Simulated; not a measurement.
**LiZnI3 (model cell, started as cubic perovskite with Zn in the octahedra): relaxing the cell for a phonon run**

It takes space group Pm-3m (No. 221, cubic). The conventional cell has a = 5.567 Å, b = 5.567 Å, c = 5.567 Å, α = 90.00°, β = 90.00°, γ = 90.00°. Nearest to Li lie 12 I at 3.94 Å. Zn has 6 I at 2.78 Å nearest. I has 2 Zn at 2.78 Å nearest. Farther neighbours and most contacts between anions are not listed.

```xyz
5
Lattice="5.5672 0.0000 0.0000 0.0000 5.5672 0.0000 0.0000 0.0000 5.5672" Properties=species:S:1:pos:R:3 pbc="T T T"
Li    0.0000    0.0000    0.0000
Zn    2.7836    2.7836    2.7836
I     2.7836    2.7836    0.0000
I     2.7836    0.0000    2.7836
I     0.0000    2.7836    2.7836
```

```yaml
method: DFT PBEsol, scalar-relativistic, plane waves, PAW; PAW set soft_1
program: unnamed code
settings_of_one_run: cutoff 420 eV, 6×6×6 k-mesh, Methfessel-Paxton occupations, smearing width 0.2 eV, PAW set soft 1
cost: 4 runs, 28 s in all on 4 threads of Arm Neoverse V1, shared host (the runs of this entry)
notes: The structure was built from a prototype and need not be the compound’s stable phase. Spin-orbit coupling is left out, which can matter for the heavy elements here. The PAW files were made for PBE and serve the other functionals too. The starting cell was built on a prototype and not taken from a measurement, so the phase need not exist.
space_group_after_relaxation_within_0p01_a: Pm-3m
lattice_constant_a: 5.567 Å
lattice_constant_b: 5.567 Å
lattice_constant_c: 5.567 Å
volume_per_atom: 34.5 Å³
```

The forces vanish by symmetry and the pressure is -0.002 GPa, within the tolerances set. The cell now holds 34.51 Å³/atom. The relaxation keeps the symmetry of its start, so it says nothing on stability against lower symmetry.

[Logs are printed without paths, hosts, clocks, repeated set-up lines and the standing remarks that a program may print on its own settings, such as how far it seeks lower states.]

[Hosts, paths, dates, database ids (printed as entryN), source tags and the programs' standing remarks are cut or masked in the printed files.]
